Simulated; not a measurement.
# Scatterers in a linear Zn chain

Wanted: T(E), conductance and thermopower of the chain with each of a few defects.

Calculated with an electronic-structure code; DFT PBE, plane waves, PAW; relaxation of a chain's period, in the first sound run; inputs show where later runs differ.

### 1. The starting structure

The cell holds 1 atom: 1 Zn. Cell: a = 7.500 Å, b = 7.500 Å, c = 2.269 Å, α = 90.0°, β = 90.0°, γ = 90.0°. Vacuum lies along a and b. The structure's axis is c.

### 2. Relaxation of atoms and period

Band widths follow the bond lengths, so the chain is relaxed first. The atoms and the third cell vector are free; the box across stays fixed as vacuum. Moments are seeded so that a magnetic state can form if it lies lower. A Fermi-Dirac smearing is set since the result may be a metal. The pressure printed is a third of the stress's trace over the whole box, vacuum included; only the stress along the axis is relaxed.

File input.yaml:

```yaml
crystal:
  lattice:
    - [7.5, 0.0, 0.0]
    - [0.0, 7.5, 0.0]
    - [0.0, 0.0, 2.2692]
  atoms:
    - { symbol: Zn, position: [0.5, 0.5, 0.0], spin: 0.5 }
magnetization:
  spin_polarized: true
kpoints:
  mp_grid: { grid: [1, 1, 36] }
scf:
  occupations: { method: fermi_dirac, width: 0.05 }
hamiltonian:
  xc: pbe
relax:
  cell: { fix: [a, b, alpha, beta, gamma] }
  max_steps: 60
```

Run with:

```sh
$ dft run input.yaml --threads 4 --pin off --max-ram 8192MiB --backend cpu --events-out ev --progress --plain --runs-dir out
```

Numbers of over 12 decimals in the logs are rounded to 6 here.

The program printed:

```text
Engine: dft, aarch64-unknown-linux-gnu
Pseudopotentials: kind: paw
Pseudopotential: Zn, paw, valence charge 12, recommended cutoff 420 eV (normal), Zn.paw
Functional definition: PBE
  parameter kappa = 0.804
  parameter beta = 0.066725
  exchange = pbe_x(kappa = kappa, mu = beta*pi^2/3)
  correlation = pbe_c(beta = beta)
Crystal: 1 atoms, lattice volume = 127.643 Å³
Basis set: ecut = 420 eV, 2511 PW (Γ), exchange–correlation on 108×108×32 points (8 copies of the dense FFT grid, shifted against one another)
Bands: 11, of which v1, the nominal top of the filled ones, is band 6 counted from 1 (5 counted from 0)
Symmetry: 16 space group operations
Space group: P4/mmm (ITA 123), of the structure as read, at distance tolerance 5.0e-5 Å
Magnetic group: BNS 123.339 (UNI 999), of the structure as read, at distance tolerance 5.0e-5 Å
k-points: 19 of 36
Non-local potential: Zn, projectors of the file, l = 0: 2, l = 1: 2, l = 2: 3, l = 3: 1
PAW form: soft (Blöchl's): semilocal exchange-correlation on the pseudo side does not see the compensation charge
PAW one-centre angular grid: Zn, 590 points (default); XC on 64 Gauss nodes
Initial density: superposition of atomic densities (neutral atoms: chi_scale 0, normalization atom)
Starting moments: Σ|m| = 0.5 μB on 1 of 1 site
Initial wavefunctions: pseudopotential atomic-orbital guess
Functional: x = pbe(κ = 0.804, μ = 0.219515), c = pbe(β = 0.066725)
iter 1 solved again at ethr=1.92e-3 eV; its pass at ethr=3.10e-3 eV (dr2=2.30e-1 eV) is discarded
SCF iter   1: F=—  HF=-3317.908276 eV  |F-HF|=—  |Δ(HF+E_count)|=         —  Δρ=2.50e-2 (↑2.50e-2 ↓1.61e-2)  dr2=2.36e-1  dr2_m=4.51e-1  M=0.122 μB ∫|m|=0.122 μB  β_m=0.30  ethr=1.92e-3  ⟨swp⟩=1.0  Hψ=3357  notcnv=0
preconditioner: auto → LDOS  [metal: Δε(μ)=0.028 eV  Ē_g=11.253 eV  σ=0.050 eV  W_gap=0.14  n_scr=12 (ndim 8)  ℏωp=11.4 eV  f_vac=0.694  D(μ)=1.62/eV (n_scr^D=8)]
spin=Collinear: LDOS preconditioning applied to the charge; magnetization (m = ρ↑ − ρ↓) channel mixes plain (no charge-response kernel on spin).
SCF iter   2: F=—  HF=-3317.892221 eV  |F-HF|=—  |Δ(HF+E_count)|=   1.61e-2  Δρ=1.58e-2 (↑1.58e-2 ↓1.36e-2)  dr2=1.17e-1  dr2_m=2.30e-1  M=0.120 μB ∫|m|=0.120 μB  β_m=0.30  ethr=1.92e-3  ⟨swp⟩=2.6  Hψ=667  notcnv=0
SCF iter   3: F=—  HF=-3317.880699 eV  |F-HF|=—  |Δ(HF+E_count)|=   1.15e-2  Δρ=1.06e-2 (↑1.06e-2 ↓1.02e-2)  dr2=3.47e-2  dr2_m=1.18e-1  M=0.118 μB ∫|m|=0.118 μB  β_m=0.30  ethr=9.76e-4  ⟨swp⟩=2.0  Hψ=788  notcnv=0  defer=11
SCF iter   4: F=—  HF=-3317.883821 eV  |F-HF|=—  |Δ(HF+E_count)|=   3.12e-3  Δρ=7.71e-3 (↑7.00e-3 ↓7.71e-3)  dr2=4.25e-3  dr2_m=6.05e-2  M=0.110 μB ∫|m|=0.110 μB  β_m=0.30  ethr=2.89e-4  ⟨swp⟩=2.0  Hψ=565  notcnv=0  defer=20
SCF iter   5: F=—  HF=-3317.896398 eV  |F-HF|=—  |Δ(HF+E_count)|=   1.26e-2  Δρ=5.25e-3 (↑5.25e-3 ↓5.03e-3)  dr2=3.09e-4  dr2_m=3.09e-2  M=0.109 μB ∫|m|=0.109 μB  β_m=0.30  ethr=3.54e-5  ⟨swp⟩=2.2  Hψ=792  notcnv=0  defer=20
SCF iter   6: F=—  HF=-3317.898005 eV  |F-HF|=—  |Δ(HF+E_count)|=   1.61e-3  Δρ=3.73e-3 (↑3.73e-3 ↓3.62e-3)  dr2=1.37e-4  dr2_m=1.57e-2  M=0.110 μB ∫|m|=0.110 μB  β_m=0.30  ethr=2.58e-6  ⟨swp⟩=2.0  Hψ=666  notcnv=0  defer=20
SCF iter   7: F=—  HF=-3317.898944 eV  |F-HF|=—  |Δ(HF+E_count)|=   9.39e-4  Δρ=2.63e-3 (↑2.62e-3 ↓2.63e-3)  dr2=2.23e-5  dr2_m=8.05e-3  M=0.111 μB ∫|m|=0.112 μB  β_m=0.30  ethr=1.14e-6  ⟨swp⟩=2.9  Hψ=754  notcnv=0  defer=20
SCF iter   8: F=—  HF=-3317.899375 eV  |F-HF|=—  |Δ(HF+E_count)|=   4.31e-4  Δρ=1.89e-3 (↑1.86e-3 ↓1.89e-3)  dr2=1.32e-6  dr2_m=4.13e-3  M=0.113 μB ∫|m|=0.114 μB  β_m=0.30  ethr=1.86e-7  ⟨swp⟩=2.2  Hψ=642  notcnv=0  defer=20
Mixer restart at iter 8: flushing history
spin-set hold released at iteration 8 (site moments contracting): the magnetisation degrees of freedom join the quasi-Newton model from the next iteration; the mixer history was flushed
SCF iter   9: F=—  HF=-3317.899610 eV  |F-HF|=—  |Δ(HF+E_count)|=   2.36e-4  Δρ=1.36e-3 (↑1.34e-3 ↓1.36e-3)  dr2=8.14e-7  dr2_m=2.12e-3  M=0.115 μB ∫|m|=0.117 μB  β_m=0.65  ethr=1.10e-8  ⟨swp⟩=2.1  Hψ=646  notcnv=0  defer=20
SCF iter  10: F=—  HF=-3317.899916 eV  |F-HF|=—  |Δ(HF+E_count)|=   3.06e-4  Δρ=5.31e-5 (↑5.14e-5 ↓5.31e-5)  dr2=2.40e-7  dr2_m=3.13e-6  M=0.123 μB ∫|m|=0.128 μB  β_m=0.82  ethr=6.79e-9  ⟨swp⟩=3.5  Hψ=936  notcnv=0  defer=20
SCF iter  11: F=—  HF=-3317.899912 eV  |F-HF|=—  |Δ(HF+E_count)|=   3.94e-6  Δρ=4.13e-5 (↑4.13e-5 ↓3.86e-5)  dr2=1.54e-7  dr2_m=1.84e-6  M=0.127 μB ∫|m|=0.133 μB  β_m=0.91  ethr=8.33e-10  ⟨swp⟩=5.2  Hψ=1414  notcnv=0
SCF iter  12: F=—  HF=-3317.899936 eV  |F-HF|=—  |Δ(HF+E_count)|=   2.39e-5  Δρ=3.59e-5 (↑2.26e-5 ↓3.59e-5)  dr2=1.84e-6  dr2_m=2.97e-7  M=0.133 μB ∫|m|=0.139 μB  β_m=0.73  ethr=8.33e-10  ⟨swp⟩=5.2  Hψ=1485  notcnv=0
SCF iter  13: F=—  HF=-3317.899938 eV  |F-HF|=—  |Δ(HF+E_count)|=   1.89e-6  Δρ=1.23e-5 (↑1.23e-5 ↓6.77e-6)  dr2=1.12e-7  dr2_m=6.81e-8  M=0.135 μB ∫|m|=0.141 μB  β_m=0.78  ethr=1.29e-9  ⟨swp⟩=2.7  Hψ=735  notcnv=0  defer=20
SCF iter  14: F=—  HF=-3317.899938 eV  |F-HF|=—  |Δ(HF+E_count)|=   6.05e-7  Δρ=2.35e-6 (↑2.35e-6 ↓1.61e-6)  dr2=2.33e-9  dr2_m=3.67e-9  M=0.136 μB ∫|m|=0.142 μB  β_m=0.89  ethr=8.33e-10  ⟨swp⟩=4.1  Hψ=1254  notcnv=0
SCF iter  15: F=-3317.899938 eV  HF=-3317.899938 eV  |F-HF|=3.23e-10  |Δ(HF+E_count)|=   4.03e-8  Δρ=1.93e-7 (↑1.93e-7 ↓1.28e-7)  dr2=1.08e-10  dr2_m=1.11e-11  M=0.136 μB ∫|m|=0.142 μB  ethr=1.94e-11  ⟨swp⟩=3.8  Hψ=1105  notcnv=0
SCF 1 converged in 15 iterations: F = -3317.899938 eV  dr2 = 1.08e-10
  greatest PAW one-centre occupation: 0.986 electrons in one spin orbital (limit 2), on the Zn atom at site 0 (counted from 0), in its partial waves of l = 2
relax step   1: F+E_penalty+E_count = -3317.89993824 eV  Δ(F+E_penalty+E_count) = +0.000e0 eV  max|allowed force component| = 0.000e0 eV/Å  Δτ_max = 0.0000 Å  P = +1.362 GPa  Ω = 127.643 Å³  fix = [a, b, alpha, beta, gamma]  reactions: a -0.005, b -0.005 GPa  (15 SCF iters, dr2 threshold 1.00e-7 eV, accepted)
Crystal: 1 atoms, lattice volume = 131.787 Å³
Basis set: ecut = 420 eV, 2551 PW (Γ), exchange–correlation on 108×108×32 points (8 copies of the dense FFT grid, shifted against one another)
Initial density: handed on by an earlier stage of this run
Starting moments: Σ|m| = 0.5 μB on 1 of 1 site; this step starts from the density that it was given
Initial wavefunctions: those handed on with the density
iter 1 solved again at ethr=2.34e-5 eV; its pass at ethr=3.10e-3 eV (dr2=2.80e-3 eV) is discarded
[...]
relax step   5: F+E_penalty+E_count = -3318.07358498 eV  Δ(F+E_penalty+E_count) = -1.214e-3 eV  max|allowed force component| = 0.000e0 eV/Å  Δτ_max = 0.0000 Å  P = -0.042 GPa  Ω = 143.704 Å³  energy of the carried Pulay correction = -8.975e-4 eV  fix = [a, b, alpha, beta, gamma]  reactions: a -0.091, b -0.091 GPa  (8 SCF iters, dr2 threshold 1.00e-7 eV, accepted)
[...]
relax step   6: F+E_penalty+E_count = -3318.07363625 eV  Δ(F+E_penalty+E_count) = -5.127e-5 eV  max|allowed force component| = 0.000e0 eV/Å  Δτ_max = 0.0000 Å  P = -0.060 GPa  Ω = 144.091 Å³  energy of the carried Pulay correction = -9.177e-4 eV  fix = [a, b, alpha, beta, gamma]  reactions: a -0.092, b -0.092 GPa  (8 SCF iters, dr2 threshold 7.85e-9 eV, accepted)
[...]
relax step   7: F+E_penalty+E_count = -3318.07560611 eV  Δ(F+E_penalty+E_count) = -1.970e-3 eV  max|allowed force component| = 0.000e0 eV/Å  Δτ_max = 0.0000 Å  P = -0.040 GPa  Ω = 144.091 Å³  fix = [a, b, alpha, beta, gamma]  reactions: a -0.087, b -0.087 GPa  stress off target by 5.40e-2 GPa on what of the cell is left free  SCF on the basis re-selected at this cell (its energy is not comparable with the rows above)  (11 SCF iters)
[...]
relax step   8: F+E_penalty+E_count = -3318.07566238 eV  Δ(F+E_penalty+E_count) = -5.626e-5 eV  max|allowed force component| = 0.000e0 eV/Å  Δτ_max = 0.0000 Å  P = -0.057 GPa  Ω = 144.488 Å³  energy of the carried Pulay correction = -1.917e-5 eV  fix = [a, b, alpha, beta, gamma]  reactions: a -0.088, b -0.088 GPa  (7 SCF iters, dr2 threshold 7.29e-9 eV, accepted)
iter 1 solved again at ethr=3.44e-6 eV; its pass at ethr=3.10e-3 eV (dr2=4.13e-4 eV) is discarded
SCF iter   1: F=—  HF=-3318.075306 eV  |F-HF|=—  |Δ(HF+E_count)|=         —  Δρ=2.46e-5 (↑2.46e-5 ↓2.46e-5)  dr2=3.96e-7  dr2_m=1.09e-11  M=-0.000 μB ∫|m|=0.000 μB  β_m=0.30  ethr=3.44e-6  ⟨swp⟩=2.1  Hψ=3518  notcnv=0
eigensolver tolerance schedule: the retry pair's looser diagonalisation over-reported the residual by 1040.82 of it (diagonalisation noise at an unbounded share of the residual, at the tolerance the schedule requests for it); recorded, not acted on — ethr = c·dr2/N_el stays at c = 1.0e-1
preconditioner: auto → none  [insulator: Δε(μ)=0.162 eV  Ē_g=10.528 eV  σ=0.050 eV  W_gap=0.57  n_scr=12 (ndim 8)  ℏωp=10.7 eV  f_vac=0.707  D(μ)=0.64/eV (n_scr^D=4)  ε∞_Penn≈2.0]
SCF iter   2: F=—  HF=-3318.075473 eV  |F-HF|=—  |Δ(HF+E_count)|=   1.67e-4  Δρ=1.75e-5 (↑1.75e-5 ↓1.75e-5)  dr2=8.79e-8  dr2_m=8.05e-12  M=-0.000 μB ∫|m|=0.000 μB  β_m=0.35  ethr=3.30e-9  ⟨swp⟩=2.1  Hψ=675  notcnv=0
SCF iter   3: F=—  HF=-3318.075563 eV  |F-HF|=—  |Δ(HF+E_count)|=   9.01e-5  Δρ=1.10e-5 (↑1.10e-5 ↓1.10e-5)  dr2=3.03e-8  dr2_m=5.41e-12  M=-0.000 μB ∫|m|=0.000 μB  β_m=0.43  ethr=7.32e-10  ⟨swp⟩=2.9  Hψ=823  notcnv=0
SCF iter   4: F=—  HF=-3318.075616 eV  |F-HF|=—  |Δ(HF+E_count)|=   5.30e-5  Δρ=6.09e-6 (↑6.09e-6 ↓6.08e-6)  dr2=2.85e-8  dr2_m=3.25e-12  M=-0.000 μB ∫|m|=0.000 μB  β_m=0.71  ethr=2.52e-10  ⟨swp⟩=3.2  Hψ=844  notcnv=0
SCF iter   5: F=—  HF=-3318.075660 eV  |F-HF|=—  |Δ(HF+E_count)|=   4.39e-5  Δρ=1.43e-6 (↑1.43e-6 ↓1.43e-6)  dr2=5.02e-9  dr2_m=1.03e-12  M=-0.000 μB ∫|m|=0.000 μB  β_m=0.86  ethr=2.37e-10  ⟨swp⟩=3.1  Hψ=865  notcnv=0
SCF iter   6: F=—  HF=-3318.075673 eV  |F-HF|=—  |Δ(HF+E_count)|=   1.31e-5  Δρ=9.35e-8 (↑8.87e-8 ↓9.35e-8)  dr2=1.55e-10  dr2_m=1.78e-13  M=-0.000 μB ∫|m|=0.000 μB  β_m=0.85  ethr=4.18e-11  ⟨swp⟩=3.0  Hψ=682  notcnv=0
SCF iter   7: F=—  HF=-3318.075683 eV  |F-HF|=—  |Δ(HF+E_count)|=   9.67e-6  Δρ=1.31e-7 (↑1.25e-7 ↓1.31e-7)  dr2=2.01e-10  dr2_m=6.87e-14  M=-0.000 μB ∫|m|=0.000 μB  β_m=0.85  ethr=1.29e-12  ⟨swp⟩=3.7  Hψ=932  notcnv=0
SCF iter   8: F=—  HF=-3318.075683 eV  |F-HF|=—  |Δ(HF+E_count)|=   4.13e-9  Δρ=7.49e-8 (↑7.01e-8 ↓7.49e-8)  dr2=6.87e-11  dr2_m=4.12e-14  M=-0.000 μB ∫|m|=0.000 μB  β_m=0.93  ethr=1.29e-12  ⟨swp⟩=2.0  Hψ=476  notcnv=0
SCF iter   9: F=-3318.075683 eV  HF=-3318.075683 eV  |F-HF|=7.37e-11  |Δ(HF+E_count)|=   1.61e-9  Δρ=1.43e-8 (↑1.27e-8 ↓1.43e-8)  dr2=1.24e-12  dr2_m=7.88e-15  M=-0.000 μB ∫|m|=0.000 μB  ethr=1.00e-12  ⟨swp⟩=3.6  Hψ=1556  notcnv=0
the starting moments were not kept: the SCF closed with an absolute magnetisation of 2.0e-7 μB, where they sum to 0.5 μB in size (1 site). That is at most 0.1 of that sum. Measured as dr2_m measures the in/out step, that magnetisation stands 8.5e-15 eV from none, at or under the dr2_threshold of 1.0e-11 eV: it is no larger than a step whose dr2_m would equal this threshold.
SCF 9 converged in 9 iterations: F = -3318.075683 eV  dr2 = 1.24e-12
relax step   9: F+E_penalty+E_count = -3318.07568292 eV  Δ(F+E_penalty+E_count) = -2.054e-5 eV  max|allowed force component| = 0.000e0 eV/Å  Δτ_max = 0.0000 Å  P = -0.057 GPa  Ω = 144.488 Å³  fix = [a, b, alpha, beta, gamma]  reactions: a -0.089, b -0.089 GPa  stress off target by 6.93e-3 GPa on what of the cell is left free  SCF on the basis re-selected at this cell (its energy is not comparable with the rows above)  (9 SCF iters)
basis re-selected at this cell: Δ(F+E_penalty+E_count) = -2.054e-5 eV, ΔP = -0.000 GPa vs the last step (what re-selecting the basis moved, of the pressure what is left beyond the Pulay correction that the steps carried, after the strain that the cell walked since its last selection, with what the two solves' SCF thresholds leave and, on support functions, any second-order correction that the steps lacked; it is no measure of the basis error at this ecutwfc). This SCF's stress stands 6.93e-3 GPa from its target on what of the cell is left free (relax.cell.stress_tol is 5.00e-2 GPa) and its largest allowed force component is 0.00e0 eV/Å (relax.f_tol is 1.00e-2 eV/Å): [rest of the remark cut]
SCF converged after 9 iterations
Magnetization: -0.0000 μB (6.0000 up, 6.0000 down)
Absolute magnetization: 0.0000 μB (∫|ρ↑−ρ↓|, with the PAW one-centre terms)
Spin contamination: 0.0000 ħ² per cell (⟨S²⟩ above its minimum at these occupations)
Per-site moments (μB) at R_I (Å): [(-3.3972955896635195e-8, 1.059575)]
Free energy (F): -3318.075683 eV
Harris-Foulkes:  -3318.075683 eV  (|F-HF|=7.37e-11)
Internal energy: -3318.069598 eV  (E = F + TS)
E sigma→0 (E₀):  -3318.072640 eV
Entropy (-TS):   -0.006085 eV (-6.085 meV/atom)
Fermi energy:    -0.931784 eV
--- Per-component energies (eV) ---
  E_band       = -95.749549
  E_kinetic    = 129.577629
  E_local      = -3228.479034  (includes V_loc(G=0)·N_el)
  E_nonlocal   = 611.260570
  E_hartree    = 1417.008850
  E_xc         = -135.765168
  E_vxc        = -49.670923  (∫ρ·V_xc dr)
  E_paw        = -1825.140820  (= ΣΔE_a)
  E_vpaw       = -392.455179  (= ΣTr[D̂ρ^β])
  E_aug_tail   = -0.000365  (compensation charges beyond the density's cutoff)
  E_ewald      = -286.531260
  E_smearing   = -0.006085  (= −TS)
  E_closure    = 0.000000  (closes the sum)
  Σ components = -3318.075683   (vs F -3318.075683, Δ=0.00e0)
--- Forces (eV/Å), atoms counted from 1 ---
  atom   1  Zn     0.00000000    -0.00000000     0.00000000
  max |Σ_I F_I| component: 4.42e-29 eV/Å
--- Stress (GPa, compression-positive) ---
       -0.088553       0.000000       0.000000
        0.000000      -0.088553       0.000000
        0.000000       0.000000       0.006930
  P = ⅓ Tr σ = -0.0567 GPa (-0.567 kbar)
--- Relaxed structure (7 steps of the walk, 7 accepted, 2 SCFs on fresh bases) ---
  F+E_penalty+E_count = -3318.07568292 eV   max|allowed force component| = 0.000e0 eV/Å   (the final SCF, on the basis selected at the relaxed cell)
  cell:  # Å, volume = 144.4876 Å³
    - [7.5, 0.0, 0.0]
    - [0.0, 7.5, 0.0]
    - [0.0, 0.0, 2.568668]
  atoms:
    - { symbol: Zn, position: [0.5, 0.5, 0.0] }
```

It took 9.7 s on 4 threads of Arm Neoverse V2, shared host; peak memory 0.41 GiB; 36 s of CPU time.

Relaxation path:

| step | energy less that of the first step (eV) | largest force component (eV/Å) | pressure (GPa) | volume (Å³) |
| --- | --- | --- | --- | --- |
| 1 | 0.0000 | 0.0000 | 1.36 | 127.64 |
| 2 | -0.0848 | 0.0000 | 0.85 | 131.79 |
| 3 | -0.1555 | 0.0000 | 0.31 | 138.01 |
| 4 | -0.1724 | 0.0000 | 0.03 | 142.35 |
| 5 | -0.1736 | 0.0000 | -0.04 | 143.70 |
| 6 | -0.1737 | 0.0000 | -0.06 | 144.09 |
| 7* | -0.1757 | 0.0000 | -0.04 | 144.09 |
| 8 | -0.1757 | 0.0000 | -0.06 | 144.49 |
| 9* | -0.1757 | 0.0000 | -0.06 | 144.49 |

Relaxation steps marked * repeat the geometry before them on a plane-wave basis chosen anew for their cell, so energy and pressure can jump there.

| cell as run | before | after | change |
| --- | --- | --- | --- |
| c (Å) | 2.269 | 2.569 | +13.2 % |

The relaxed structure:

```xyz
1
Lattice="7.5000 0.0000 0.0000 0.0000 7.5000 0.0000 0.0000 0.0000 2.5687" Properties=species:S:1:pos:R:3
Zn    3.7500    3.7500    0.0000
```

Numbers from this step:

```yaml
energy_at_zero_smearing: -3318.0726 eV
cell_length_along_the_wire: 2.569 Å
```

The cell's length comes to 2.569 Å with no moment. That is +13 % against the start, more than a small adjustment.

The cell grew by 13.2 % in its periodic edges.

[end of part 1 of 5]

[Logs are printed without paths, hosts, clocks, repeated set-up lines and the standing remarks that a program may print on its own settings, such as how far it seeks lower states.]

[Hosts, paths, dates, database ids (printed as entryN), source tags and the programs' standing remarks are cut or masked in the printed files.]
